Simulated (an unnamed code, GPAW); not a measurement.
## Work function of Ti2NOS MXene under honeycomb AsN, AA at several levels

Wanted: work functions and dipole of Ti2NOS MXene under honeycomb AsN, AA, with the cost of each level.

Main program and level: GPAW 26.7.0 and the unnamed code; unnamed-code plane waves; layer without images along its normal, relaxation of atoms and in-plane cell, with D3(BJ) dispersion, in the first sound run; inputs show where later runs differ.

### Step 1. Set-up

The cell holds 7 atoms: 1 S, 2 Ti, 2 N, 1 O and 1 As. Its edges and angles: a = 3.004 Å, b = 3.004 Å, c = 27.346 Å, α = 90.0°, β = 90.0°, γ = 120.0°. Regions: layer 1: Ti2NOS MXene, 5 atoms (1 S, 2 Ti, 1 N and 1 O); layer 2: honeycomb AsN, 2 atoms (1 N and 1 As). Vacuum lies along c.

As a file:

```cif
data_structure
_symmetry_space_group_name_H-M 'P 1'
_symmetry_Int_Tables_number 1
_cell_length_a 3.0044
_cell_length_b 3.0044
_cell_length_c 27.3456
_cell_angle_alpha 90.000
_cell_angle_beta 90.000
_cell_angle_gamma 120.000
_cell_volume 213.76
loop_
_atom_site_label
_atom_site_type_symbol
_atom_site_fract_x
_atom_site_fract_y
_atom_site_fract_z
_atom_site_occupancy
S1 S 0.33333 0.66667 0.32912 1
Ti2 Ti 0.66667 0.33333 0.39394 1
N3 N 0.00000 0.00000 0.43765 1
Ti4 Ti 0.33333 0.66667 0.48135 1
O5 O 0.66667 0.33333 0.52387 1
N6 N 0.66667 0.33333 0.63541 1
As7 As 0.33333 0.66667 0.67088 1
```

### Step 2. Relaxation

Forces are removed first; all later runs use this geometry.

File input.yaml:

```yaml
crystal:
  lattice:
    - [3.00437, 0.0, 0.0]
    - [-1.502185, 2.6018607424, 0.0]
    - [0.0, 0.0, 27.345646759]
  atoms:
    - { symbol: S, position: [0.3333333333, 0.6666666667, 0.329120027] }
    - { symbol: Ti, position: [0.6666666667, 0.3333333333, 0.3939444576] }
    - { symbol: "N", position: [0.0, 0.0, 0.4376464816] }
    - { symbol: Ti, position: [0.3333333333, 0.6666666667, 0.4813485056] }
    - { symbol: O, position: [0.6666666667, 0.3333333333, 0.5238730276] }
    - { symbol: "N", position: [0.6666666667, 0.3333333333, 0.6354081478] }
    - { symbol: As, position: [0.3333333333, 0.6666666667, 0.670879973] }
  periodic: [true, true, false]
kpoints:
  mp_grid: { grid: [12, 12, 1] }
hamiltonian:
  xc: pbe
  dispersion: d3bj
scf:
  occupations: { method: fermi_dirac, width: 0.05 }
relax:
  f_tol: 0.01
  max_steps: 90
  cell: {}
```

Run with:

```bash
$ dft run input.yaml --threads 2 --pin off --max-ram 4096MiB --backend cpu --events-out ev --progress --plain --runs-dir out
```

Numbers of over 12 decimals in the logs are rounded to 6 here.

What it wrote:

```text
Warning: crystal.periodic: the lattice vector that does not repeat stood 0.000° off the slab's normal, 27.346 Å along it as the deck builds it. The run solves the slab on a vector along the normal, 42.491 Å long, with every atom where it was (on the deck's vector they left 18.00 Å outside them, and the widest stretch free of ions among them is 3.05 Å). A fractional position that the run reports is one of the run's ce [...]
crystal.periodic: the lattice vector that does not repeat stood 0.000° off the slab's normal, 27.346 Å along it as the deck builds it. The run solves the slab on a vector along the normal, 42.491 Å long, with every atom where it was (on the deck's vector they left 18.00 Å outside them, and the widest stretch free of ions among them is 3.05 Å). A fractional position that the run reports is one of the run's cell, which [...]
Engine: dft, x86_64-unknown-linux-gnu
Pseudopotentials: kind: paw
Pseudopotential: S, paw, valence charge 6, recommended cutoff 420 eV (normal), S.paw
Pseudopotential: Ti, paw, valence charge 12, recommended cutoff 420 eV (normal), Ti.paw
Pseudopotential: N, paw, valence charge 5, recommended cutoff 420 eV (normal), N.paw
Pseudopotential: O, paw, valence charge 6, recommended cutoff 420 eV (normal), O.paw
Pseudopotential: As, paw, valence charge 15, recommended cutoff 420 eV (normal), As.paw
Functional definition: PBE
  parameter kappa = 0.804
  parameter beta = 0.066725
  exchange = pbe_x(kappa = kappa, mu = beta*pi^2/3)
  correlation = pbe_c(beta = beta)
Crystal: 7 atoms, lattice volume = 332.152 Å³
Basis set: ecut = 420 eV, 6287 PW (Γ), exchange–correlation on 48×48×576 points (8 copies of the dense FFT grid, shifted against one another)
Bands: 38, of which v1, the nominal top of the filled ones, is band 31 counted from 1 (30 counted from 0)
Symmetry: 6 space group operations
Space group: P3m1 (ITA 156), of the structure as read, at distance tolerance 6.9e-5 Å
k-points: 19 of 144 (time reversal used)
Non-local potential: S, projectors of the file, l = 0: 2, l = 1: 2, l = 2: 2
Non-local potential: Ti, projectors of the file, l = 0: 3, l = 1: 2, l = 2: 3, l = 3: 1
Non-local potential: N, projectors of the file, l = 0: 2, l = 1: 2, l = 2: 1
Non-local potential: O, projectors of the file, l = 0: 2, l = 1: 2, l = 2: 1
Non-local potential: As, projectors of the file, l = 0: 2, l = 1: 2, l = 2: 3, l = 3: 1
PAW form: soft (Blöchl's): semilocal exchange-correlation on the pseudo side does not see the compensation charge
PAW one-centre angular grid: S, 110 points (default); XC on 64 Gauss nodes
PAW one-centre angular grid: Ti, 590 points (default); XC on 64 Gauss nodes
PAW one-centre angular grid: N, 110 points (default); XC on 64 Gauss nodes
PAW one-centre angular grid: O, 110 points (default); XC on 64 Gauss nodes
PAW one-centre angular grid: As, 590 points (default); XC on 64 Gauss nodes
Initial density: superposition of atomic densities (neutral atoms: chi_scale 0, normalization atom), corrected by the library's trained network
Initial wavefunctions: pseudopotential atomic-orbital guess
Functional: x = pbe(κ = 0.804, μ = 0.219515), c = pbe(β = 0.066725)
SCF iter   1: F=—  HF=-12099.979237 eV  |F-HF|=—  |Δ(HF+E_count)|=         —  Δρ=5.09e-3  dr2=5.32e-1  ethr=1.77e-3  ⟨swp⟩=10.8  Hψ=4568  notcnv=0
preconditioner: auto → LDOS  [metal: Δε(μ)=0.045 eV  Ē_g=8.594 eV  σ=0.050 eV  W_gap=0.22  n_scr=26 (ndim 8)  ℏωp=12.1 eV  f_vac=0.697  D(μ)=2.83/eV (n_scr^D=16)  β→1.0]
SCF iter   2: F=—  HF=-12099.951464 eV  |F-HF|=—  |Δ(HF+E_count)|=   2.78e-2  Δρ=2.54e-3  dr2=9.33e-2  ethr=8.72e-4  ⟨swp⟩=2.7  Hψ=1136  notcnv=0  defer=23
SCF iter   3: F=—  HF=-12099.977911 eV  |F-HF|=—  |Δ(HF+E_count)|=   2.64e-2  Δρ=4.93e-3  dr2=2.56e-1  ethr=1.53e-4  ⟨swp⟩=4.5  Hψ=1678  notcnv=0  defer=22  recentre
SCF iter   4: F=—  HF=-12099.944856 eV  |F-HF|=—  |Δ(HF+E_count)|=   3.31e-2  Δρ=1.06e-3  dr2=1.73e-2  ethr=1.53e-4  ⟨swp⟩=3.2  Hψ=1287  notcnv=0  defer=21
SCF iter   5: F=—  HF=-12099.943830 eV  |F-HF|=—  |Δ(HF+E_count)|=   1.03e-3  Δρ=2.80e-4  dr2=1.52e-3  ethr=2.84e-5  ⟨swp⟩=3.1  Hψ=1133  notcnv=0  defer=20
SCF iter   6: F=—  HF=-12099.943845 eV  |F-HF|=—  |Δ(HF+E_count)|=   1.49e-5  Δρ=9.11e-5  dr2=1.44e-4  ethr=2.48e-6  ⟨swp⟩=2.3  Hψ=1013  notcnv=0  defer=20
SCF iter   7: F=—  HF=-12099.943865 eV  |F-HF|=—  |Δ(HF+E_count)|=   2.00e-5  Δρ=3.10e-5  dr2=3.63e-6  ethr=2.35e-7  ⟨swp⟩=2.8  Hψ=1147  notcnv=0  defer=20
SCF iter   8: F=—  HF=-12099.943994 eV  |F-HF|=—  |Δ(HF+E_count)|=   1.30e-4  Δρ=1.47e-5  dr2=6.91e-7  ethr=5.96e-9  ⟨swp⟩=3.2  Hψ=1530  notcnv=0  defer=20
SCF iter   9: F=-12099.943995 eV  HF=-12099.943995 eV  |F-HF|=8.65e-8  |Δ(HF+E_count)|=   3.20e-7  Δρ=3.51e-6  dr2=4.92e-8  ethr=1.64e-10  ⟨swp⟩=5.6  Hψ=3708  notcnv=0
SCF 1 converged in 9 iterations: F = -12099.943995 eV  dr2 = 4.92e-8
  greatest PAW one-centre occupation: 0.999 electrons in one spin orbital (limit 2), on the As atom at site 6 (counted from 0), in its partial waves of l = 2
relax step   1: F+E_penalty+E_count = -12099.94399478 eV  Δ(F+E_penalty+E_count) = +0.000e0 eV  max|allowed force component| = 3.335e0 eV/Å  Δτ_max = 0.0000 Å  P = -3.846 N/m  Ω = 332.152 Å³  fix = [c, alpha, beta]  reactions: c +0.000 N/m  (9 SCF iters, dr2 threshold 1.00e-7 eV, accepted)
Crystal: 7 atoms, lattice volume = 339.759 Å³
Basis set: ecut = 420 eV, 6575 PW (Γ), exchange–correlation on 48×48×576 points (8 copies of the dense FFT grid, shifted against one another)
Initial density: handed on by an earlier stage of this run
Initial wavefunctions: those handed on with the density
iter 1 solved again at ethr=1.12e-3 eV; its pass at ethr=3.10e-3 eV (dr2=6.84e-1 eV) is discarded
SCF iter   1: F=—  HF=-12100.544227 eV  |F-HF|=—  |Δ(HF+E_count)|=         —  Δρ=8.56e-3  dr2=6.83e-1  ethr=1.12e-3  ⟨swp⟩=2.0  Hψ=5510  notcnv=0
preconditioner: auto → LDOS  [metal: Δε(μ)=0.116 eV  Ē_g=8.715 eV  σ=0.050 eV  W_gap=0.49  n_scr=26 (ndim 8)  ℏωp=11.9 eV  f_vac=0.704  D(μ)=1.76/eV (n_scr^D=12)  β→1.0]
SCF iter   2: F=—  HF=-12100.519320 eV  |F-HF|=—  |Δ(HF+E_count)|=   2.49e-2  Δρ=7.04e-3  dr2=3.33e-1  ethr=1.12e-3  ⟨swp⟩=3.6  Hψ=1411  notcnv=0
SCF iter   3: F=—  HF=-12100.529952 eV  |F-HF|=—  |Δ(HF+E_count)|=   1.06e-2  Δρ=7.48e-3  dr2=6.15e-1  ethr=5.46e-4  ⟨swp⟩=4.2  Hψ=1593  notcnv=0  defer=17
SCF iter   4: F=—  HF=-12100.455199 eV  |F-HF|=—  |Δ(HF+E_count)|=   7.48e-2  Δρ=2.38e-3  dr2=6.67e-2  ethr=5.46e-4  ⟨swp⟩=3.1  Hψ=1112  notcnv=0  defer=18
[...]
SCF iter   4: F=—  HF=-12100.485892 eV  |F-HF|=—  |Δ(HF+E_count)|=   9.36e-4  Δρ=1.06e-3  dr2=1.92e-2  ethr=8.76e-5  ⟨swp⟩=2.6  Hψ=1291  notcnv=0  defer=11
SCF iter   5: F=—  HF=-12100.484320 eV  |F-HF|=—  |Δ(HF+E_count)|=   1.57e-3  Δρ=9.57e-4  dr2=1.54e-2  ethr=3.14e-5  ⟨swp⟩=3.6  Hψ=1380  notcnv=0  defer=11
SCF iter   6: F=—  HF=-12100.482876 eV  |F-HF|=—  |Δ(HF+E_count)|=   1.44e-3  Δρ=4.32e-4  dr2=1.60e-3  ethr=2.53e-5  ⟨swp⟩=2.1  Hψ=982  notcnv=0  defer=10
SCF iter   7: F=—  HF=-12100.482794 eV  |F-HF|=—  |Δ(HF+E_count)|=   8.21e-5  Δρ=1.25e-4  dr2=5.67e-5  ethr=2.63e-6  ⟨swp⟩=3.0  Hψ=1347  notcnv=0  defer=10
SCF iter   8: F=—  HF=-12100.482890 eV  |F-HF|=—  |Δ(HF+E_count)|=   9.62e-5  Δρ=3.76e-5  dr2=1.00e-5  ethr=9.29e-8  ⟨swp⟩=3.3  Hψ=1540  notcnv=0  defer=10
SCF iter   9: F=—  HF=-12100.482894 eV  |F-HF|=—  |Δ(HF+E_count)|=   4.33e-6  Δρ=1.61e-5  dr2=7.82e-6  ethr=1.65e-8  ⟨swp⟩=2.9  Hψ=1409  notcnv=0  defer=10
SCF iter  10: F=-12100.482894 eV  HF=-12100.482894 eV  |F-HF|=7.90e-8  |Δ(HF+E_count)|=   6.96e-7  Δρ=3.79e-6  dr2=1.90e-7  ethr=1.15e-9  ⟨swp⟩=5.8  Hψ=3598  notcnv=0
SCF 3 converged in 10 iterations: F = -12100.482894 eV  dr2 = 1.90e-7
relax step   3: F+E_penalty+E_count = -12100.48289368 eV  Δ(F+E_penalty+E_count) = -3.579e-2 eV  max|allowed force component| = 4.872e-1 eV/Å  Δτ_max = 0.1949 Å  P = +1.648 N/m  Ω = 333.687 Å³  energy of the carried Pulay correction = -8.880e-4 eV  fix = [c, alpha, beta]  reactions: c +0.000 N/m  (10 SCF iters, dr2 threshold 7.00e-7 eV, accepted)
[...]
relax step   4: F+E_penalty+E_count = -12100.49372311 eV  Δ(F+E_penalty+E_count) = -1.083e-2 eV  max|allowed force component| = 1.569e-2 eV/Å  Δτ_max = 0.1101 Å  P = -0.041 N/m  Ω = 336.086 Å³  energy of the carried Pulay correction = -2.268e-3 eV  fix = [c, alpha, beta]  reactions: c -0.000 N/m  (7 SCF iters, dr2 threshold 7.00e-7 eV, accepted)
[...]
relax step   5: F+E_penalty+E_count = -12100.49404118 eV  Δ(F+E_penalty+E_count) = -3.181e-4 eV  max|allowed force component| = 2.298e-2 eV/Å  Δτ_max = 0.0372 Å  P = -0.130 N/m  Ω = 336.139 Å³  energy of the carried Pulay correction = -2.298e-3 eV  fix = [c, alpha, beta]  reactions: c -0.000 N/m  (8 SCF iters, dr2 threshold 1.54e-8 eV, accepted)
[...]
relax step   6: F+E_penalty+E_count = -12100.49414216 eV  Δ(F+E_penalty+E_count) = -1.010e-4 eV  max|allowed force component| = 5.254e-3 eV/Å  Δτ_max = 0.0032 Å  P = -0.015 N/m  Ω = 336.012 Å³  energy of the carried Pulay correction = -2.225e-3 eV  fix = [c, alpha, beta]  reactions: c -0.000 N/m  (6 SCF iters, dr2 threshold 3.30e-8 eV, accepted)
Initial wavefunctions: pseudopotential atomic-orbital guess (no wavefunctions were taken with the density)
iter 1 solved again at ethr=1.25e-6 eV; its pass at ethr=3.10e-3 eV (dr2=7.61e-4 eV) is discarded
SCF iter   1: F=—  HF=-12100.495525 eV  |F-HF|=—  |Δ(HF+E_count)|=         —  Δρ=7.24e-5  dr2=1.11e-6  ethr=1.25e-6  ⟨swp⟩=5.1  Hψ=6995  notcnv=0
eigensolver tolerance schedule: the retry pair's looser diagonalisation over-reported the residual by 683.32 of it (diagonalisation noise at 0.38 of the residual, at the tolerance the schedule requests for it); recorded, not acted on — ethr = c·dr2/N_el stays at c = 1.0e-1
preconditioner: auto → LDOS  [metal: Δε(μ)=0.054 eV  Ē_g=8.968 eV  σ=0.050 eV  W_gap=0.26  n_scr=26 (ndim 8)  ℏωp=12.0 eV  f_vac=0.703  D(μ)=1.80/eV (n_scr^D=12)  β→1.0]
SCF iter   2: F=—  HF=-12100.496519 eV  |F-HF|=—  |Δ(HF+E_count)|=   9.95e-4  Δρ=2.77e-5  dr2=3.62e-6  ethr=1.82e-9  ⟨swp⟩=5.3  Hψ=2448  notcnv=0
SCF iter   3: F=—  HF=-12100.496520 eV  |F-HF|=—  |Δ(HF+E_count)|=   4.49e-7  Δρ=2.79e-5  dr2=7.28e-6  ethr=1.82e-9  ⟨swp⟩=3.8  Hψ=1547  notcnv=0
SCF iter   4: F=—  HF=-12100.496518 eV  |F-HF|=—  |Δ(HF+E_count)|=   1.90e-6  Δρ=7.81e-6  dr2=4.31e-7  ethr=1.82e-9  ⟨swp⟩=3.2  Hψ=1301  notcnv=0
SCF iter   5: F=—  HF=-12100.496519 eV  |F-HF|=—  |Δ(HF+E_count)|=   7.67e-7  Δρ=2.31e-6  dr2=3.58e-8  ethr=7.06e-10  ⟨swp⟩=2.3  Hψ=1004  notcnv=0
SCF iter   6: F=—  HF=-12100.496519 eV  |F-HF|=—  |Δ(HF+E_count)|=   1.22e-7  Δρ=4.50e-7  dr2=4.60e-10  ethr=5.87e-11  ⟨swp⟩=2.9  Hψ=1419  notcnv=0
SCF iter   7: F=—  HF=-12100.496519 eV  |F-HF|=—  |Δ(HF+E_count)|=   2.70e-8  Δρ=2.37e-7  dr2=1.16e-10  ethr=1.00e-12  ⟨swp⟩=3.5  Hψ=1633  notcnv=0
SCF iter   8: F=—  HF=-12100.496519 eV  |F-HF|=—  |Δ(HF+E_count)|=   1.56e-9  Δρ=1.13e-7  dr2=6.19e-11  ethr=1.00e-12  ⟨swp⟩=2.7  Hψ=1335  notcnv=0
SCF iter   9: F=-12100.496519 eV  HF=-12100.496519 eV  |F-HF|=2.91e-10  |Δ(HF+E_count)|=  2.66e-10  Δρ=3.09e-8  dr2=2.54e-12  ethr=1.00e-12  ⟨swp⟩=8.7  Hψ=4892  notcnv=0
SCF 7 converged in 9 iterations: F = -12100.496519 eV  dr2 = 2.54e-12
relax step   7: F+E_penalty+E_count = -12100.49651878 eV  Δ(F+E_penalty+E_count) = -2.377e-3 eV  max|allowed force component| = 5.217e-3 eV/Å  Δτ_max = 0.0000 Å  P = +0.036 N/m  Ω = 336.012 Å³  fix = [c, alpha, beta]  reactions: c +0.000 N/m  stress off target by 3.60e-2 N/m on what of the cell is left free  SCF on the basis re-selected at this cell (its energy is not comparable with the rows above)  (9 SCF iters)
basis re-selected at this cell: Δ(F+E_penalty+E_count) = -2.377e-3 eV, ΔP = +0.051 N/m vs the last step (what re-selecting the basis moved, of the pressure what is left beyond the Pulay correction that the steps carried, after the strain that the cell walked since its last selection, with what the two solves' SCF thresholds leave and, on support functions, any second-order correction that the steps lacked; it is no m [...]
SCF converged after 9 iterations
Free energy (F): -12100.496519 eV
Harris-Foulkes:  -12100.496519 eV  (|F-HF|=2.91e-10)
Internal energy: -12100.480941 eV  (E = F + TS)
E sigma→0 (E₀):  -12100.488730 eV
Entropy (-TS):   -0.015578 eV (-2.225 meV/atom)
Fermi energy:    -4.762295 eV
--- Per-component energies (eV) ---
  E_band       = -1554.065375
  E_kinetic    = 1192.844817
  E_local      = -302519.193083  (includes V_loc(G=0)·N_el)
  E_nonlocal   = -490.250921
  E_hartree    = 150554.600771
  E_xc         = -568.170839
  E_vxc        = -661.464029  (∫ρ·V_xc dr)
  E_paw        = -4940.893066  (= ΣΔE_a)
  E_vpaw       = -185.206556  (= ΣTr[D̂ρ^β])
  E_aug_tail   = 0.002860  (compensation charges beyond the density's cutoff)
  E_ewald      = 144672.561969
  E_disp       = -1.983448  (pairwise vdW)
  E_smearing   = -0.015578  (= −TS)
  E_closure    = 0.000000  (closes the sum)
  Σ components = -12100.496519   (vs F -12100.496519, Δ=0.00e0)
--- Forces (eV/Å), atoms counted from 1 ---
  atom   1  S     -0.00000000     0.00000000    -0.00183552
  atom   2  Ti    -0.00000000    -0.00000000     0.00521638
  atom   3  N      0.00000000    -0.00000000    -0.00412626
  atom   4  Ti    -0.00000000    -0.00000000     0.00063833
  atom   5  O     -0.00000000    -0.00000000     0.00009666
  atom   6  N      0.00000000     0.00000000     0.00236508
  atom   7  As     0.00000000     0.00000000    -0.00236221
  max |Σ_I F_I| component: 7.53e-6 eV/Å
--- 2D stress c σ (N/m, compression-positive) ---
        0.035956      -0.000000       0.000000
       -0.000000       0.035956      -0.000000
        0.000000      -0.000000       0.000000
  P = ½ c Tr σ = 0.0360 N/m
--- Relaxed structure (6 steps of the walk, 6 accepted, 1 SCFs on fresh bases) ---
  F+E_penalty+E_count = -12100.49651878 eV   max|allowed force component| = 5.217e-3 eV/Å   (the final SCF, on the basis selected at the relaxed cell)
  cell:  # Å, volume = 336.0118 Å³
    - [3.021774, 0.0, 0]
    - [-1.510887, 2.616933, 0]
    - [0, 0, 42.491294]
  atoms:
    - { symbol: S, position: [0.333333, 0.666667, 0.217100] }
    - { symbol: Ti, position: [0.666667, 0.333333, 0.254615] }
    - { symbol: N, position: [0, 0, 0.282943] }
    - { symbol: Ti, position: [0.333333, 0.666667, 0.312204] }
    - { symbol: O, position: [0.666667, 0.333333, 0.333981] }
    - { symbol: N, position: [0.666667, 0.333333, 0.405889] }
    - { symbol: As, position: [0.333333, 0.666667, 0.427847] }
```

Run time: 70 s. Hardware: 2 threads of Intel Xeon 6975P-C (Granite Rapids), shared host; peak memory 0.77 GiB; 2.3 min of CPU time.

This run has no spin polarisation although its electron count is odd.

The steps of the relaxation:

```
step  energy less that of the first step (eV)  largest force component (eV/Å)  volume (Å³)
   1                                   0.0000                          3.3354       332.15
   2                                  -0.5031                          1.2240       339.76
   3                                  -0.5389                          0.4872       333.69
   4                                  -0.5497                          0.0157       336.09
   5                                  -0.5500                          0.0230       336.14
   6                                  -0.5501                          0.0053       336.01
  7*                                  -0.5525                          0.0052       336.01
```

Relaxation steps marked * repeat the geometry before them on a plane-wave basis chosen anew for their cell, so energy and pressure can jump there.

Forces are held to the 6 operations that the run works with; a distortion that breaks them can't arise in this run.

```
cell as run  before  after  change
      a (Å)   3.004  3.022  +0.6 %
      b (Å)   3.004  3.022  +0.6 %
```

The atoms that moved most (Å, along periodic axes as changes of fractional coordinates times the final cell, across vacuum about the mean position):

```
atom     dx     dy      dz  length
  S1  0.000  0.000   0.225   0.225
 As7  0.000  0.000  -0.166   0.166
  O5  0.000  0.000  -0.134   0.134
  N6  0.000  0.000  -0.129   0.129
 Ti4  0.000  0.000   0.103   0.103
  N3  0.000  0.000   0.055   0.055
 Ti2  0.000  0.000   0.046   0.046
```

The relaxed structure:

```cif
data_structure
_symmetry_space_group_name_H-M 'P 1'
_symmetry_Int_Tables_number 1
_cell_length_a 3.0218
_cell_length_b 3.0218
_cell_length_c 42.4913
_cell_angle_alpha 90.000
_cell_angle_beta 90.000
_cell_angle_gamma 120.000
_cell_volume 336.01
loop_
_atom_site_label
_atom_site_type_symbol
_atom_site_fract_x
_atom_site_fract_y
_atom_site_fract_z
_atom_site_occupancy
S1 S 0.33333 0.66667 0.21710 1
Ti2 Ti 0.66667 0.33333 0.25461 1
N3 N 0.00000 0.00000 0.28294 1
Ti4 Ti 0.33333 0.66667 0.31220 1
O5 O 0.66667 0.33333 0.33398 1
N6 N 0.66667 0.33333 0.40589 1
As7 As 0.33333 0.66667 0.42785 1
```

Numbers from this step:

- free energy: -12100.4965 eV
- smearing term TS: 0.01558 eV
- symmetry operations: 6

The relaxation lowered the energy of the cell by 0.553 eV.

[end of part 1 of 4]

[Logs are printed without paths, hosts, clocks, repeated set-up lines and the standing remarks that a program may print on its own settings, such as how far it seeks lower states.]

[Hosts, paths, dates, database ids (printed as entryN), source tags and the programs' standing remarks are cut or masked in the printed files.]
